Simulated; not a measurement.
## 3-layer 2H-CrSSe (2H stacking) in a perpendicular field

What dipole does a perpendicular field induce in the 3-layer 2H-CrSSe (2H stacking)? A positive field points along +c.

Calculated with an electronic-structure code; plane-wave DFT, PBEsol-D3(BJ), built-in PAW, in the first sound run; inputs show where later runs differ.

### 1. Set-up

The cell holds 9 atoms: 3 Se, 3 Cr and 3 S. Its edges and angles: a = 3.125 Å, b = 3.125 Å, c = 62.045 Å, α = 90.0°, β = 90.0°, γ = 120.0°. Regions: layer 1: 2H-CrSSe, 3 atoms (1 Se, 1 Cr and 1 S); layer 2: 2H-CrSSe, 3 atoms (1 Se, 1 Cr and 1 S); layer 3: 2H-CrSSe, 3 atoms (1 Se, 1 Cr and 1 S). Vacuum lies along c.

### 2. Relaxation

The starting cell is a guess, so the in-plane lattice and the atoms are relaxed first, with the slab cut off from its images along the normal.

The input, input.yaml:

```yaml
crystal:
  lattice:
    - [3.125, 0.0, 0.0]
    - [-1.5625, 2.7063293868, 0.0]
    - [0.0, 0.0, 62.0453840449]
  atoms:
    - { symbol: Se, position: [0.3333333333, 0.6666666667, 0.3747257005] }
    - { symbol: Cr, position: [0.0, 0.0, 0.4019377437] }
    - { symbol: S, position: [0.3333333333, 0.6666666667, 0.4254701902] }
    - { symbol: Se, position: [0.0, 0.0, 0.4746277552] }
    - { symbol: Cr, position: [0.3333333333, 0.6666666667, 0.5018397984] }
    - { symbol: S, position: [0.0, 0.0, 0.5253722448] }
    - { symbol: Se, position: [0.3333333333, 0.6666666667, 0.5745298098] }
    - { symbol: Cr, position: [0.0, 0.0, 0.601741853] }
    - { symbol: S, position: [0.3333333333, 0.6666666667, 0.6252742995] }
  periodic: [true, true, false]
kpoints:
  mp_grid: { grid: [12, 12, 1] }
hamiltonian:
  xc: pbesol
  dispersion: d3bj
scf:
  occupations: { method: fermi_dirac, width: 0.05 }
  convergence: { dr2_threshold: 1.0e-09 }
relax:
  f_tol: 0.004
  max_steps: 90
  cell: {}
output:
  write_potential: true
  write_density: true
  volumetric_format: npy
```

Launch:

```console
> dft run input.yaml --threads 4 --pin off --max-ram 12288MiB --backend cpu --events-out ev --progress --plain --runs-dir out
```

Numbers of over 12 decimals in the logs are rounded to 6 here.

The program printed:

```text
Warning: relax.cell: scf.convergence.dr2_threshold = 1e-9 eV is looser than the 1.37916947698e-10 eV advised for a relaxation that steers and ends on the stress (1e-10 eV for each atom of the cell: 9, times the square of relax.cell.stress_2d_tol = 0.05 N/m over 25.5 Å (the atoms' height at the walk's start and 5 Å past either face), 1.957e-2 GPa, over a crystal's default 0.05). What an SCF threshold leaves in a stress goes as its square root, and in the free energy as the threshold itself, and one threshold admits the most on a small cell: [figures from the program's tests cut] Set scf.convergence.dr2_threshold to 1.37916947698e-10 eV or tighter. [rest of the remark cut]
Engine: dft, aarch64-unknown-linux-gnu
Pseudopotentials: kind: paw
Pseudopotential: Se, paw, valence charge 16, recommended cutoff 420 eV (normal), Se.paw
Pseudopotential: Cr, paw, valence charge 14, recommended cutoff 420 eV (normal), Cr.paw
Pseudopotential: S, paw, valence charge 6, recommended cutoff 420 eV (normal), S.paw
Functional definition: PBEsol
  exchange = pbesol_x
  correlation = pbesol_c
Crystal: 9 atoms, lattice volume = 524.735 Å³
Basis set: ecut = 420 eV, 10179 PW (Γ), exchange–correlation on 48×48×864 points (8 copies of the dense FFT grid, shifted against one another)
Bands: 65, of which v1, the nominal top of the filled ones, is band 54 counted from 1 (53 counted from 0)
Symmetry: 6 space group operations
Space group: P3m1 (ITA 156), of the structure as read, at distance tolerance 8.1e-5 Å
k-points: 19 of 144 (time reversal used)
Non-local potential: Se, projectors of the file, l = 0: 2, l = 1: 2, l = 2: 3, l = 3: 1
Non-local potential: Cr, projectors of the file, l = 0: 3, l = 1: 2, l = 2: 3, l = 3: 1
Non-local potential: S, projectors of the file, l = 0: 2, l = 1: 2, l = 2: 2
PAW form: soft (Blöchl's): semilocal exchange-correlation on the pseudo side does not see the compensation charge
PAW frozen core: Se, regenerated for the run's functional, and the local potential with it (the file was generated under x = pbe(κ = 0.804, μ = 0.219515), c = pbe(β = 0.066725))
PAW frozen core: Cr, regenerated for the run's functional, and the local potential with it (the file was generated under x = pbe(κ = 0.804, μ = 0.219515), c = pbe(β = 0.066725))
PAW frozen core: S, regenerated for the run's functional, and the local potential with it (the file was generated under x = pbe(κ = 0.804, μ = 0.219515), c = pbe(β = 0.066725))
PAW one-centre angular grid: Se, 590 points (default); XC on 64 Gauss nodes
PAW one-centre angular grid: Cr, 590 points (default); XC on 64 Gauss nodes
PAW one-centre angular grid: S, 110 points (default); XC on 64 Gauss nodes
Initial density: superposition of atomic densities (neutral atoms: chi_scale 0, normalization atom), corrected by the library's trained network
Initial wavefunctions: pseudopotential atomic-orbital guess
Functional: x = pbesol(κ = 0.804, μ = 0.123457), c = pbesol(β = 0.046)
SCF iter   1: F=—  HF=-28982.955999 eV  |F-HF|=—  |Δ(HF+E_count)|=         —  Δρ=5.88e-3  dr2=8.01e-1  ethr=1.77e-3  ⟨swp⟩=12.8  Hψ=7010  notcnv=0
preconditioner: auto → LDOS  [metal: Δε(μ)=0.072 eV  Ē_g=6.816 eV  σ=0.050 eV  W_gap=0.33  n_scr=40 (ndim 8)  ℏωp=11.9 eV  f_vac=0.691  D(μ)=1.13/eV (n_scr^D=12)  β→1.0]
SCF iter   2: F=—  HF=-28983.451266 eV  |F-HF|=—  |Δ(HF+E_count)|=   4.95e-1  Δρ=1.69e-2  dr2=6.78e0  ethr=7.41e-4  ⟨swp⟩=4.1  Hψ=2867  notcnv=0  defer=27  recentre
SCF iter   3: F=—  HF=-28982.904792 eV  |F-HF|=—  |Δ(HF+E_count)|=   5.46e-1  Δρ=5.43e-3  dr2=3.00e-1  ethr=7.41e-4  ⟨swp⟩=3.8  Hψ=2437  notcnv=0  defer=21
SCF iter   4: F=—  HF=-28982.889275 eV  |F-HF|=—  |Δ(HF+E_count)|=   1.55e-2  Δρ=2.26e-3  dr2=6.85e-2  ethr=2.78e-4  ⟨swp⟩=2.3  Hψ=1705  notcnv=0  defer=19
SCF iter   5: F=—  HF=-28982.886001 eV  |F-HF|=—  |Δ(HF+E_count)|=   3.27e-3  Δρ=9.59e-4  dr2=8.51e-3  ethr=6.34e-5  ⟨swp⟩=2.2  Hψ=1698  notcnv=0  defer=19
SCF iter   6: F=—  HF=-28982.886113 eV  |F-HF|=—  |Δ(HF+E_count)|=   1.12e-4  Δρ=4.39e-4  dr2=7.72e-4  ethr=7.88e-6  ⟨swp⟩=2.3  Hψ=1664  notcnv=0  defer=19
SCF iter   7: F=—  HF=-28982.886442 eV  |F-HF|=—  |Δ(HF+E_count)|=   3.29e-4  Δρ=3.19e-4  dr2=8.50e-4  ethr=7.15e-7  ⟨swp⟩=2.8  Hψ=2053  notcnv=0  defer=19
SCF iter   8: F=—  HF=-28982.886520 eV  |F-HF|=—  |Δ(HF+E_count)|=   7.85e-5  Δρ=1.28e-4  dr2=1.12e-4  ethr=7.15e-7  ⟨swp⟩=2.6  Hψ=1565  notcnv=0  defer=19
SCF iter   9: F=—  HF=-28982.886533 eV  |F-HF|=—  |Δ(HF+E_count)|=   1.27e-5  Δρ=4.02e-5  dr2=1.73e-5  ethr=1.04e-7  ⟨swp⟩=2.8  Hψ=1931  notcnv=0  defer=19
SCF iter  10: F=—  HF=-28982.886578 eV  |F-HF|=—  |Δ(HF+E_count)|=   4.50e-5  Δρ=2.02e-5  dr2=3.36e-6  ethr=1.60e-8  ⟨swp⟩=2.6  Hψ=1967  notcnv=0  defer=19
SCF iter  11: F=—  HF=-28982.886614 eV  |F-HF|=—  |Δ(HF+E_count)|=   3.58e-5  Δρ=1.51e-5  dr2=2.66e-6  ethr=3.11e-9  ⟨swp⟩=2.9  Hψ=2422  notcnv=0  defer=19
SCF iter  12: F=—  HF=-28982.886614 eV  |F-HF|=—  |Δ(HF+E_count)|=   2.04e-7  Δρ=7.28e-6  dr2=4.26e-7  ethr=2.47e-9  ⟨swp⟩=2.7  Hψ=1694  notcnv=0  defer=19
SCF iter  13: F=—  HF=-28982.886614 eV  |F-HF|=—  |Δ(HF+E_count)|=   3.32e-8  Δρ=3.20e-6  dr2=1.16e-7  ethr=3.95e-10  ⟨swp⟩=2.9  Hψ=1957  notcnv=0  defer=19
SCF iter  14: F=—  HF=-28982.886614 eV  |F-HF|=—  |Δ(HF+E_count)|=   6.68e-8  Δρ=1.72e-6  dr2=2.61e-8  ethr=1.07e-10  ⟨swp⟩=1.9  Hψ=1491  notcnv=0  defer=19
SCF iter  15: F=—  HF=-28982.886614 eV  |F-HF|=—  |Δ(HF+E_count)|=   1.01e-7  Δρ=1.70e-6  dr2=5.20e-8  ethr=2.42e-11  ⟨swp⟩=2.6  Hψ=2297  notcnv=0  defer=19
SCF iter  16: F=—  HF=-28982.886614 eV  |F-HF|=—  |Δ(HF+E_count)|=   7.87e-9  Δρ=4.99e-7  dr2=2.48e-9  ethr=2.42e-11  ⟨swp⟩=2.7  Hψ=1774  notcnv=0  defer=19
SCF iter  17: F=-28982.886614 eV  HF=-28982.886614 eV  |F-HF|=1.44e-8  |Δ(HF+E_count)|=   5.54e-9  Δρ=2.91e-7  dr2=5.60e-10  ethr=1.00e-12  ⟨swp⟩=11.1  Hψ=8427  notcnv=0
SCF 1 converged in 17 iterations: F = -28982.886614 eV  dr2 = 5.60e-10
  greatest PAW one-centre occupation: 1.000 electrons in one spin orbital (limit 2), on the Cr atom at site 7 (counted from 0), in its partial waves of l = 0
relax step   1: F+E_penalty+E_count = -28982.88661447 eV  Δ(F+E_penalty+E_count) = +0.000e0 eV  max|allowed force component| = 1.395e0 eV/Å  Δτ_max = 0.0000 Å  P = -17.431 N/m  Ω = 524.735 Å³  fix = [c, alpha, beta]  reactions: c +0.000 N/m  (17 SCF iters, accepted)
Crystal: 9 atoms, lattice volume = 501.145 Å³
Basis set: ecut = 420 eV, 9747 PW (Γ), exchange–correlation on 48×48×864 points (8 copies of the dense FFT grid, shifted against one another)
Initial density: handed on by an earlier stage of this run
[...]
SCF iter  17: F=—  HF=-28983.403738 eV  |F-HF|=—  |Δ(HF+E_count)|=   2.26e-8  Δρ=6.99e-7  dr2=4.11e-9  ethr=1.00e-12  ⟨swp⟩=11.6  Hψ=8960  notcnv=0
SCF iter  18: F=-28983.403738 eV  HF=-28983.403738 eV  |F-HF|=1.25e-8  |Δ(HF+E_count)|=   2.15e-8  Δρ=2.46e-7  dr2=7.07e-10  ethr=1.00e-12  ⟨swp⟩=8.9  Hψ=8142  notcnv=0
SCF 3 converged in 18 iterations: F = -28983.403738 eV  dr2 = 7.07e-10
relax step   3: F+E_penalty+E_count = -28983.40373813 eV  Δ(F+E_penalty+E_count) = -2.977e-2 eV  max|allowed force component| = 1.181e-1 eV/Å  Δτ_max = 0.1948 Å  P = +0.726 N/m  Ω = 495.788 Å³  energy of the carried Pulay correction = +1.460e-3 eV  fix = [c, alpha, beta]  reactions: c +0.000 N/m  (18 SCF iters, accepted)
[...]
relax step   4: F+E_penalty+E_count = -28983.40578597 eV  Δ(F+E_penalty+E_count) = -2.048e-3 eV  max|allowed force component| = 2.736e-2 eV/Å  Δτ_max = 0.0104 Å  P = -0.353 N/m  Ω = 498.984 Å³  energy of the carried Pulay correction = +1.295e-3 eV  fix = [c, alpha, beta]  reactions: c -0.000 N/m  (13 SCF iters, accepted)
[...]
relax step   5: F+E_penalty+E_count = -28983.40602131 eV  Δ(F+E_penalty+E_count) = -2.353e-4 eV  max|allowed force component| = 1.725e-3 eV/Å  Δτ_max = 0.0070 Å  P = -0.010 N/m  Ω = 498.163 Å³  energy of the carried Pulay correction = +1.337e-3 eV  fix = [c, alpha, beta]  reactions: c -0.000 N/m  (13 SCF iters, accepted)
Initial wavefunctions: pseudopotential atomic-orbital guess (no wavefunctions were taken with the density)
iter 1 solved again at ethr=3.45e-6 eV; its pass at ethr=3.10e-3 eV (dr2=3.72e-3 eV) is discarded
SCF iter   1: F=—  HF=-28983.404561 eV  |F-HF|=—  |Δ(HF+E_count)|=         —  Δρ=1.84e-5  dr2=2.40e-7  ethr=3.45e-6  ⟨swp⟩=4.5  Hψ=11283  notcnv=0
eigensolver tolerance schedule: the retry pair's looser diagonalisation over-reported the residual by 15493.90 of it (diagonalisation noise at an unbounded share of the residual, at the tolerance the schedule requests for it); recorded, not acted on — ethr = c·dr2/N_el stays at c = 1.0e-1
preconditioner: auto → LDOS  [metal: Δε(μ)=0.092 eV  Ē_g=7.270 eV  σ=0.050 eV  W_gap=0.38  n_scr=40 (ndim 8)  ℏωp=12.2 eV  f_vac=0.704  D(μ)=0.66/eV (n_scr^D=8)  β→1.0]
SCF iter   2: F=—  HF=-28983.404744 eV  |F-HF|=—  |Δ(HF+E_count)|=   1.83e-4  Δρ=1.25e-5  dr2=1.11e-6  ethr=2.22e-10  ⟨swp⟩=6.2  Hψ=4875  notcnv=0
SCF iter   3: F=—  HF=-28983.404744 eV  |F-HF|=—  |Δ(HF+E_count)|=   8.64e-8  Δρ=2.17e-5  dr2=4.19e-6  ethr=2.22e-10  ⟨swp⟩=3.8  Hψ=2749  notcnv=0  recentre
SCF iter   4: F=—  HF=-28983.404744 eV  |F-HF|=—  |Δ(HF+E_count)|=   1.88e-7  Δρ=1.07e-5  dr2=1.09e-6  ethr=2.22e-10  ⟨swp⟩=3.8  Hψ=2820  notcnv=0
SCF iter   5: F=—  HF=-28983.404744 eV  |F-HF|=—  |Δ(HF+E_count)|=   1.10e-7  Δρ=3.19e-6  dr2=1.46e-7  ethr=2.22e-10  ⟨swp⟩=2.7  Hψ=2373  notcnv=0
SCF iter   6: F=—  HF=-28983.404744 eV  |F-HF|=—  |Δ(HF+E_count)|=   1.38e-8  Δρ=1.38e-6  dr2=1.14e-8  ethr=1.35e-10  ⟨swp⟩=2.9  Hψ=1836  notcnv=0
SCF iter   7: F=-28983.404744 eV  HF=-28983.404744 eV  |F-HF|=3.95e-9  |Δ(HF+E_count)|=   1.01e-9  Δρ=6.01e-7  dr2=9.97e-10  ethr=1.00e-12  ⟨swp⟩=12.9  Hψ=10914  notcnv=0
SCF 6 converged in 7 iterations: F = -28983.404744 eV  dr2 = 9.97e-10
relax step   6: F+E_penalty+E_count = -28983.40474390 eV  Δ(F+E_penalty+E_count) = +1.277e-3 eV  max|allowed force component| = 1.791e-3 eV/Å  Δτ_max = 0.0000 Å  P = -0.010 N/m  Ω = 498.163 Å³  fix = [c, alpha, beta]  reactions: c -0.000 N/m  stress off target by 1.04e-2 N/m on what of the cell is left free  SCF on the basis re-selected at this cell (its energy is not comparable with the rows above)  (7 SCF iters)
basis re-selected at this cell: Δ(F+E_penalty+E_count) = +1.277e-3 eV, ΔP = +0.000 N/m vs the last step (what re-selecting the basis moved, of the pressure what is left beyond the Pulay correction that the steps carried, after the strain that the cell walked since its last selection, with what the two solves' SCF thresholds leave and, on support functions, any second-order correction that the steps lacked; it is no m [...]
WARN: The output density's exchange-correlation potential varies sharply where the density is thin. Do not read a vacuum level from v_tot or v_xc, or from such a field of the output density. On a cell that repeats whose density bears no net charge and no dipole along the vacuum's axis use v_es (v_loc + v_h of the components); under efield.dipole_correction with no amplitude use v_es + v_field, which holds any externa [...]
SCF converged after 7 iterations
Free energy (F): -28983.404744 eV
Harris-Foulkes:  -28983.404744 eV  (|F-HF|=3.95e-9)
Internal energy: -28983.398345 eV  (E = F + TS)
E sigma→0 (E₀):  -28983.401544 eV
Entropy (-TS):   -0.006399 eV (-0.711 meV/atom)
Fermi energy:    -4.987760 eV
--- Per-component energies (eV) ---
  E_band       = -3503.523538
  E_kinetic    = 1720.870243
  E_local      = -1300882.437968  (includes V_loc(G=0)·N_el)
  E_nonlocal   = -1449.462823
  E_hartree    = 649143.455147
  E_xc         = -1021.862312
  E_vxc        = -1099.268160  (∫ρ·V_xc dr)
  E_paw        = -10858.641387  (= ΣΔE_a)
  E_vpaw       = -80.143641  (= ΣTr[D̂ρ^β])
  E_aug_tail   = -0.000719  (compensation charges beyond the density's cutoff)
  E_ewald      = 634363.865234
  E_disp       = -2.874958  (pairwise vdW)
  E_core_change = 3.691198  (= ΣΔE_core)
  E_smearing   = -0.006399  (= −TS)
  E_closure    = 0.000000  (closes the sum)
  Σ components = -28983.404744   (vs F -28983.404744, Δ=0.00e0)
--- Forces (eV/Å), atoms counted from 1 ---
  atom   1  Se     0.00000000    -0.00000000    -0.00034513
  atom   2  Cr     0.00000000     0.00000000    -0.00012730
  atom   3  S     -0.00000000    -0.00000000     0.00066016
  atom   4  Se     0.00000000     0.00000000     0.00067525
  atom   5  Cr     0.00000000    -0.00000000    -0.00159367
  atom   6  S      0.00000000     0.00000000     0.00065113
  atom   7  Se     0.00000000    -0.00000000    -0.00079064
  atom   8  Cr     0.00000000     0.00000000     0.00179002
  atom   9  S      0.00000000    -0.00000000    -0.00092573
  max |Σ_I F_I| component: 5.90e-6 eV/Å
--- 2D stress c σ (N/m, compression-positive) ---
       -0.010378      -0.000000       0.000000
        0.000000      -0.010378      -0.000000
        0.000000      -0.000000      -0.000000
  P = ½ c Tr σ = -0.0104 N/m
--- Band table (eV; the first three rows and the last of 19) ---
  k-point 0: bands = [... 50 lower, -6.0205, -5.6055, -5.3938, -4.9829, -3.0104, -3.0104, -2.6608, -2.6608, ... 7 higher]
  k-point 1: bands = [... 50 lower, -6.1326, -5.5681, -5.4228, -5.0748, -3.2886, -3.0548, -3.0405, -2.9330, ... 7 higher]
  k-point 2: bands = [... 50 lower, -6.3380, -5.8989, -5.5934, -5.3705, -4.0263, -3.6954, -3.4680, -3.3759, ... 7 higher]
  k-point 18: bands = [... 50 lower, -6.9103, -5.9740, -5.6383, -5.1718, -4.9577, -4.6162, -4.2412, -4.1597, ... 7 higher]
  the weakly bound empty levels are not read free of the cell's end (no_gap_told)
--- Relaxed structure (5 steps of the walk, 5 accepted, 1 SCFs on fresh bases) ---
  F+E_penalty+E_count = -28983.40474390 eV   max|allowed force component| = 1.791e-3 eV/Å   (the final SCF, on the basis selected at the relaxed cell)
  cell:  # Å, volume = 498.1626 Å³
    - [3.044847, -5.9325038210531754e-18, 0]
    - [-1.522424, 2.636915, 0]
    - [0, 0, 62.0453840449]
  atoms:
    - { symbol: Se, position: [0.333333, 0.666667, 0.380723] }
    - { symbol: Cr, position: [0, -2.1701890401338522e-17, 0.406640] }
    - { symbol: S, position: [0.333333, 0.666667, 0.429555] }
    - { symbol: Se, position: [0, -2.1701890401338485e-17, 0.475769] }
    - { symbol: Cr, position: [0.333333, 0.666667, 0.501707] }
    - { symbol: S, position: [0, -2.170189040133848e-17, 0.524589] }
    - { symbol: Se, position: [0.333333, 0.666667, 0.570568] }
    - { symbol: Cr, position: [0, -2.1701890401338506e-17, 0.596498] }
    - { symbol: S, position: [0.333333, 0.666667, 0.619469] }
```

Elapsed: 3.1 min, on 4 threads of Arm Neoverse V1, shared host; peak memory 1.3 GiB.

Relaxation path:

```
step  energy less that of the first step (eV)  largest force component (eV/Å)  volume (Å³)
   1                                   0.0000                          1.3951       524.74
   2                                  -0.4874                          0.3831       501.14
   3                                  -0.5171                          0.1181       495.79
   4                                  -0.5192                          0.0274       498.98
   5                                  -0.5194                          0.0017       498.16
  6*                                  -0.5181                          0.0018       498.16
```

Relaxation steps marked * repeat the geometry before them on a plane-wave basis chosen anew for their cell, so energy and pressure can jump there.

Forces are held to the 6 operations that the run works with; a distortion that breaks them can't arise in this run.

| cell as run | before | after | change |
| --- | --- | --- | --- |
| a (Å) | 3.125 | 3.045 | -2.6 % |
| b (Å) | 3.125 | 3.045 | -2.6 % |

The atoms that moved most (Å, along periodic axes as changes of fractional coordinates times the final cell, across vacuum about the mean position):

```
atom     dx     dy      dz  length
 Se1  0.000  0.000   0.372   0.372
  S9  0.000  0.000  -0.360   0.360
 Cr8  0.000  0.000  -0.325   0.325
 Cr2  0.000  0.000   0.292   0.292
  S3  0.000  0.000   0.253   0.253
 Se7  0.000  0.000  -0.246   0.246
 Se4  0.000  0.000   0.071   0.071
  S6  0.000  0.000  -0.049   0.049
```

The relaxed structure:

```cif
data_structure
_symmetry_space_group_name_H-M 'P 1'
_symmetry_Int_Tables_number 1
_cell_length_a 3.0448
_cell_length_b 3.0448
_cell_length_c 62.0454
_cell_angle_alpha 90.000
_cell_angle_beta 90.000
_cell_angle_gamma 120.000
_cell_volume 498.16
loop_
_atom_site_label
_atom_site_type_symbol
_atom_site_fract_x
_atom_site_fract_y
_atom_site_fract_z
_atom_site_occupancy
Se1 Se 0.33333 0.66667 0.38072 1
Cr2 Cr 0.00000 0.00000 0.40664 1
S3 S 0.33333 0.66667 0.42956 1
Se4 Se 0.00000 0.00000 0.47577 1
Cr5 Cr 0.33333 0.66667 0.50171 1
S6 S 0.00000 0.00000 0.52459 1
Se7 Se 0.33333 0.66667 0.57057 1
Cr8 Cr 0.00000 0.00000 0.59650 1
S9 S 0.33333 0.66667 0.61947 1
```

Numbers from this step:

```yaml
energy_at_zero_smearing: -28983.4015 eV
```

The lattice constant a goes from 3.125 to 3.045 Å.

[end of part 1 of 4]

[Logs are printed without paths, hosts, clocks, repeated set-up lines and the standing remarks that a program may print on its own settings, such as how far it seeks lower states.]

[Hosts, paths, dates, database ids (printed as entryN), source tags and the programs' standing remarks are cut or masked in the printed files.]

[Maps of the electrostatic potential energy from the program leave out the sawtooth potential of an applied field or a dipole correction, so their vacuum need not be flat; planar profiles and work functions include it.]
